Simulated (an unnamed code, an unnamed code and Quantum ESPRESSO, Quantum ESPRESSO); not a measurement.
**Fe: Hubbard U from linear response**

Wanted: U for Fe in Fe without fitting to experiment, with its cost and its spread between recipes.

Program: the unnamed code and Quantum ESPRESSO 7.5. Level of theory: functionals named at each step; plane waves, collinear spin, no spin–orbit coupling. Results are calculated unless marked as measured.

The database entry behind the starting cell differs from later determinations by our own check (an axis about 0.7 % long against later determinations), so it need not match the best structure at ambient conditions.

**1. Set-up**

It takes space group Im-3m (No. 229, cubic). The conventional cell has a = 2.886 Å, b = 2.886 Å, c = 2.886 Å, α = 90.00°, β = 90.00°, γ = 90.00°. Nearest to Fe lie 8 Fe at 2.50 Å.

**2. The reference order**

The response depends on the magnetic state, so a state is chosen first.

3 starts were run under PBE, Quantum ESPRESSO with GBRV potentials; the lowest per atom is taken, and its run is shown. Energies are taken at zero occupation width.

pw.in reads:

```
&control
  calculation = 'scf'
  prefix = 'pw'
  outdir = './tmp/'
  pseudo_dir = './pseudo/'
  verbosity = 'low'
/
&system
  ibrav = 0
  nat = 1
  ntyp = 1
  ecutwfc = 45
  ecutrho = 360
  nbnd = 17
  occupations = 'smearing'
  smearing = 'fd'
  degauss = 0.00734986
  nspin = 2
  starting_magnetization(1) = 0.1750
/
&electrons
  conv_thr = 2.5e-09
  electron_maxstep = 120
  mixing_beta = 0.3
  mixing_mode = 'plain'
/
ATOMIC_SPECIES
  Fe 55.8450 Fe.upf
CELL_PARAMETERS angstrom
  -1.44300000 1.44300000 1.44300000
  1.44300000 -1.44300000 1.44300000
  1.44300000 1.44300000 -1.44300000
ATOMIC_POSITIONS crystal
  Fe 0.00000000 0.00000000 0.00000000
K_POINTS automatic
  18 18 18 0 0 0
```

Run with:

```console
$ OMP_NUM_THREADS=1 mpirun -n 4 pw.x -nk 4 -in pw.in > pw.out
```

Log:

```text
Program PWSCF v.7.5 starts
[...]
unit-cell volume          =      81.1065 (a.u.)^3
     number of atoms/cell      =            1
[...]
number of electrons       =        16.00
     number of Kohn-Sham states=           17
     kinetic-energy cutoff     =      45.0000  Ry
     charge density cutoff     =     360.0000  Ry
     scf convergence threshold =      2.5E-09
[...]
Exchange-correlation=  SLA  PW   PBX  PBC
[...]
atomic species   magnetization
[...]
48 Sym. Ops., with inversion, found
[...]
number of k points=   195  Fermi-Dirac smearing, width (Ry)=  0.0073
[...]
iteration #  1     ecut=    45.00 Ry     beta= 0.30
[...]
total energy              =    -249.84166374 Ry
     estimated scf accuracy    <       2.42602870 Ry
     total magnetization       =     1.98 Bohr mag/cell
     absolute magnetization    =     1.98 Bohr mag/cell
     iteration #  2     ecut=    45.00 Ry     beta= 0.30
[...]
total energy              =    -250.33186399 Ry
     estimated scf accuracy    <       0.06205104 Ry
     total magnetization       =     2.49 Bohr mag/cell
     absolute magnetization    =     2.52 Bohr mag/cell
     iteration #  3     ecut=    45.00 Ry     beta= 0.30
[...]
total energy              =    -250.34544385 Ry
     estimated scf accuracy    <       0.00363848 Ry
     total magnetization       =     2.38 Bohr mag/cell
     absolute magnetization    =     2.44 Bohr mag/cell
[...]
total energy              =    -250.34688481 Ry
[...]
iteration # 11     ecut=    45.00 Ry     beta= 0.30
[...]
total energy              =    -250.34688482 Ry
     estimated scf accuracy    <       0.00000003 Ry
     total magnetization       =     2.36 Bohr mag/cell
     absolute magnetization    =     2.50 Bohr mag/cell
     iteration # 12     ecut=    45.00 Ry     beta= 0.30
[...]
Magnetic moment per site  (integrated on atomic sphere of radius R)
     atom   1 (R=0.413)  charge= 14.4346  magn=  2.4183
     End of self-consistent calculation
     Number of k-points >= 100: set verbosity='high' to print the bands.
     the Fermi energy is    16.9725 ev
!    total energy              =    -250.34688483 Ry
     estimated scf accuracy    <          2.6E-10 Ry
     smearing contrib. (-TS)   =      -0.00258942 Ry
     internal energy E=F+TS    =    -250.34429541 Ry
     The total energy is F=E-TS. E is the sum of the following terms:
     one-electron contribution =    -118.55011808 Ry
     hartree contribution      =      68.23664735 Ry
     xc contribution           =     -29.20454329 Ry
     ewald contribution        =    -170.82628139 Ry
     total magnetization       =     2.36 Bohr mag/cell
     absolute magnetization    =     2.50 Bohr mag/cell
     convergence has been achieved in  12 iterations
=------------------------------------------------------------------------------=
   JOB DONE.
=------------------------------------------------------------------------------=
```

Elapsed: 11 s, on 4 MPI ranks of Intel Xeon 6975P-C (Granite Rapids), shared host; peak memory 0.31 GiB.

```csv
start,atoms,final state,energy (meV an atom)
parallel +,1,ferromagnetic,0.0
"compensated q=(1/2,1/2,1/2) +−",2,antiferromagnetic,483.9
"compensated q=(0,0,1/2) +−",2,antiferromagnetic,230.4
```

Spin moment in the sphere by atom:

```csv
atom,spin moment in the sphere (μB)
Fe1,2.42
```

**3. Reference state for the response (PBE, q = 0 alone, QE, GBRV)**

The response needs a tightly converged ground state with the Hubbard machinery on and a vanishing or chosen U.

The potential files are GBRV's for PBE; pw.x takes the functional from them.

Changes to pw.in since step 2:

```diff
@@ -18,6 +18,6 @@
   nspin = 2
-  starting_magnetization(1) = 0.1750
+  starting_magnetization(1) = 0.1688
 /
 &electrons
-  conv_thr = 2.5e-09
+  conv_thr = 2.5e-12
   electron_maxstep = 120
@@ -35,2 +35,4 @@
 K_POINTS automatic
-  18 18 18 0 0 0
+  12 12 12 0 0 0
+HUBBARD {ortho-atomic}
+U Fe-3d 1e-08
```

Log:

```text
[banner, memory and clock lines left out]
Program PWSCF v.7.5 starts
[...]
unit-cell volume          =      81.1065 (a.u.)^3
     number of atoms/cell      =            1
[...]
number of electrons       =        16.00
     number of Kohn-Sham states=           17
     kinetic-energy cutoff     =      45.0000  Ry
     charge density cutoff     =     360.0000  Ry
     scf convergence threshold =      2.5E-12
[...]
Exchange-correlation=  SLA  PW   PBX  PBC
[...]
Hubbard projectors: ortho-atomic
     Hubbard parameters of DFT+U (Dudarev formulation) in eV:
[...]
atomic species   magnetization
[...]
48 Sym. Ops., with inversion, found
[...]
number of k points=    72  Fermi-Dirac smearing, width (Ry)=  0.0073
[...]
Number of occupied Hubbard levels =    5.0000
     Atomic wfc used for Hubbard projectors are orthogonalized
[...]
iteration #  1     ecut=    45.00 Ry     beta= 0.30
[...]
Number of occupied Hubbard levels =    5.2889
     total energy              =    -249.84029512 Ry
     estimated scf accuracy    <       2.42801736 Ry
     total magnetization       =     1.96 Bohr mag/cell
     absolute magnetization    =     1.96 Bohr mag/cell
     iteration #  2     ecut=    45.00 Ry     beta= 0.30
[...]
total energy              =    -250.33233501 Ry
     estimated scf accuracy    <       0.06168451 Ry
[...]
absolute magnetization    =     2.50 Bohr mag/cell
     iteration # 14     ecut=    45.00 Ry     beta= 0.30
[...]
Magnetic moment per site  (integrated on atomic sphere of radius R)
     atom   1 (R=0.413)  charge= 14.4349  magn=  2.4160
     End of self-consistent calculation
     =================== HUBBARD OCCUPATIONS ===================
     ------------------------ ATOM    1 ------------------------
     Tr[ns(  1)] (up, down, total) =   4.44157  1.91011  6.35168
     Atomic magnetic moment for atom   1 =   2.53146
     SPIN  1
     eigenvalues:
       0.865  0.865  0.865  0.923  0.923
     eigenvectors (columns):
      -0.000 -0.000 -0.000  0.495 -0.869
      -0.289  0.670 -0.684 -0.000  0.000
[...]
occupation matrix ns (before diag.):
[...]
SPIN  2
     eigenvalues:
[...]
eigenvectors (columns):
[...]
occupation matrix ns (before diag.):
[...]
0.000  0.000  0.000  0.277 -0.000
       0.000  0.000  0.000 -0.000  0.452
     Number of occupied Hubbard levels =    6.3517
     Number of k-points >= 100: set verbosity='high' to print the bands.
     the Fermi energy is    16.9895 ev
!    total energy              =    -250.34708230 Ry
     estimated scf accuracy    <          1.4E-12 Ry
     smearing contrib. (-TS)   =      -0.00224290 Ry
     internal energy E=F+TS    =    -250.34483941 Ry
     The total energy is F=E-TS. E is the sum of the following terms:
     one-electron contribution =    -118.55292934 Ry
     hartree contribution      =      68.23902189 Ry
     xc contribution           =     -29.20465056 Ry
     ewald contribution        =    -170.82628139 Ry
     Hubbard energy            =       0.00000000 Ry
     total magnetization       =     2.35 Bohr mag/cell
     absolute magnetization    =     2.50 Bohr mag/cell
     convergence has been achieved in  14 iterations
```

The job ended after 6.3 s (4 MPI ranks; peak memory 0.29 GiB).

Read from the output:

```yaml
magnetization: 2.35 μB
final_state: ferromagnetic
largest_moment: 2.416 μB
```

**4. PBE, q = 0 alone, QE, GBRV**

The cheapest recipe shifts the site in the one cell. hp.x does this by perturbation theory on a saved ground state with a vanishing U.

hp.in reads:

```
&inputhp
  prefix = 'pw'
  outdir = './tmp/'
  nq1 = 1, nq2 = 1, nq3 = 1
  conv_thr_chi = 1.0e-06
  iverbosity = 2
/
```

Run with:

```console
$ OMP_NUM_THREADS=1 mpirun -n 4 hp.x -nk 4 -in hp.in > hp.out
```

Log:

```text
[banner, memory and clock lines left out]
Program HP v.7.5 starts
[...]
Calculation of Hubbard parameters using the HP code based on DFPT
[...]
Exchange-correlation= PBE
[...]
unit-cell volume          =       81.1065 (a.u.)^3
     number of atoms/cell      =             1
[...]
Input Hubbard parameters (in eV):
[...]
The grid of q-points ( 1, 1, 1)  (  1 q-points ) :
[...]
Calculation for q #   1 = (   0.0000000   0.0000000   0.0000000 )
[...]
G cutoff =  203.4204  (   9405 G-vectors)     FFT grid: ( 30, 30, 30)
     G cutoff =  101.7102  (   3319 G-vectors)  smooth grid: ( 24, 24, 24)
[...]
Atomic wfc used for the projector on the Hubbard manifold are orthogonalized
[...]
atom #  1   q point #   1   iter #   1
[...]
chi:   1  -0.2129206912
[...]
atom #  1   q point #   1   iter #   2
[...]
chi:   1  -0.0673011216   residue:    0.1456195696
[...]
atom #  1   q point #   1   iter #   3
[...]
chi:   1  -0.1033849905   residue:    0.0360838689
[...]
atom #  1   q point #   1   iter #   4
[...]
chi:   1  -0.1009914031   residue:    0.0023935874
[...]
atom #  1   q point #   1   iter #   5
[...]
chi:   1  -0.1010203074   residue:    0.0000289043
[...]
atom #  1   q point #   1   iter #   6
[...]
chi:   1  -0.1015283879   residue:    0.0005080806
[...]
atom #  1   q point #   1   iter #   7
[...]
chi:   1  -0.1015231008   residue:    0.0000052871
[...]
atom #  1   q point #   1   iter #   8
[...]
chi:   1  -0.1015296217   residue:    0.0000065209
[...]
atom #  1   q point #   1   iter #   9
[...]
chi:   1  -0.1015325785   residue:    0.0000029568
[...]
atom #  1   q point #   1   iter #  10
[...]
chi:   1  -0.1015366095   residue:    0.0000040310
[...]
atom #  1   q point #   1   iter #  11
[...]
chi:   1  -0.1015373854   residue:    0.0000007760
[...]
CONVERGENCE HAS BEEN REACHED
[...]
q #   1 =  0.000000000   0.000000000   0.000000000
     Post-processing calculation of Hubbard parameters ...
[...]
```

The job ended after 9.4 s (4 MPI ranks; peak memory 0.3 GiB).

Bare and screened response, and U:

```csv
site,electrons,χ₀ (1/eV),χ (1/eV),U (eV)
Fe (site 1 of hp.x),6.352,-0.2129,-0.1015,5.15
```

For Fe the on-site elements alone give 1/χ₀ − 1/χ = 5.15 eV, and the program reports 5.15 eV from the full matrices.

U on Fe is 5.15 eV. All images of the site are shifted together here, so the value is not converged.

The response is measured on a state that is ferromagnetic, 2.4 μB.

**5. SCF at the computed U (PBE+U (5.15 eV, computed), QE, GBRV)**

A last run at the computed value shows what it does to the state.

Changes to pw.in since step 3:

```diff
@@ -21,3 +21,3 @@
 &electrons
-  conv_thr = 2.5e-12
+  conv_thr = 2.5e-09
   electron_maxstep = 120
@@ -37,2 +37,2 @@
 HUBBARD {ortho-atomic}
-U Fe-3d 1e-08
+U Fe-3d 5.15
```

Run with:

```console
$ OMP_NUM_THREADS=1 mpirun -n 4 pw.x -nk 4 -in pw.in > pw.out
```

Log:

```text
[banner, memory and clock lines left out]
Program PWSCF v.7.5 starts
[...]
unit-cell volume          =      81.1065 (a.u.)^3
     number of atoms/cell      =            1
[...]
number of electrons       =        16.00
     number of Kohn-Sham states=           17
     kinetic-energy cutoff     =      45.0000  Ry
     charge density cutoff     =     360.0000  Ry
[...]
The total energy is F=E-TS. E is the sum of the following terms:
     one-electron contribution =    -118.59477461 Ry
     hartree contribution      =      68.43728969 Ry
     xc contribution           =     -29.33043418 Ry
     ewald contribution        =    -170.82628139 Ry
     Hubbard energy            =       0.22866879 Ry
     total magnetization       =     2.93 Bohr mag/cell
     absolute magnetization    =     3.30 Bohr mag/cell
     convergence has been achieved in  13 iterations
[key lines of the parts left out:]
!    total energy              =    -250.08807196 Ry
the Fermi energy is    17.6464 ev
```

It took 5.3 s on 4 MPI ranks; peak memory 0.29 GiB.

Read from the output:

* magnetization: 2.93 μB
* final state: ferromagnetic
* largest moment: 3.107 μB

**6. Reference state for the response (PBE, q-mesh 3×3×3, QE, GBRV)**

The response needs a tightly converged ground state with the Hubbard machinery on and a vanishing or chosen U.

Changes to pw.in since step 5:

```diff
@@ -21,3 +21,3 @@
 &electrons
-  conv_thr = 2.5e-09
+  conv_thr = 2.5e-12
   electron_maxstep = 120
@@ -37,2 +37,2 @@
 HUBBARD {ortho-atomic}
-U Fe-3d 5.15
+U Fe-3d 1e-08
```

Log:

```text
[banner, memory and clock lines left out]
Program PWSCF v.7.5 starts
[...]
unit-cell volume          =      81.1065 (a.u.)^3
     number of atoms/cell      =            1
[...]
number of electrons       =        16.00
     number of Kohn-Sham states=           17
     kinetic-energy cutoff     =      45.0000  Ry
     charge density cutoff     =     360.0000  Ry
[...]
The total energy is F=E-TS. E is the sum of the following terms:
     one-electron contribution =    -118.55292934 Ry
     hartree contribution      =      68.23902189 Ry
     xc contribution           =     -29.20465056 Ry
     ewald contribution        =    -170.82628139 Ry
     Hubbard energy            =       0.00000000 Ry
     total magnetization       =     2.35 Bohr mag/cell
     absolute magnetization    =     2.50 Bohr mag/cell
     convergence has been achieved in  14 iterations
[key lines of the parts left out:]
!    total energy              =    -250.34708230 Ry
the Fermi energy is    16.9895 ev
```

The job ended after 5.7 s (4 MPI ranks; peak memory 0.29 GiB).

Read from the output:

```
magnetization  : 2.35 μB
final state    : ferromagnetic
largest moment : 2.416 μB
```

[end of part 1 of 4]

[Logs and program files are shortened in this print: banners, set-up blocks, solver, clock and traceback lines can be left out without a mark of their own.]

[Logs are printed without paths, hosts, clocks, repeated set-up lines and the standing remarks that a program may print on its own settings, such as how far it seeks lower states.]

[Hosts, paths, dates, database ids (printed as entryN), source tags and the programs' standing remarks are cut or masked in the printed files.]

[Where a cell is said to come from a database of computed structures, the database is the Materials Project.]
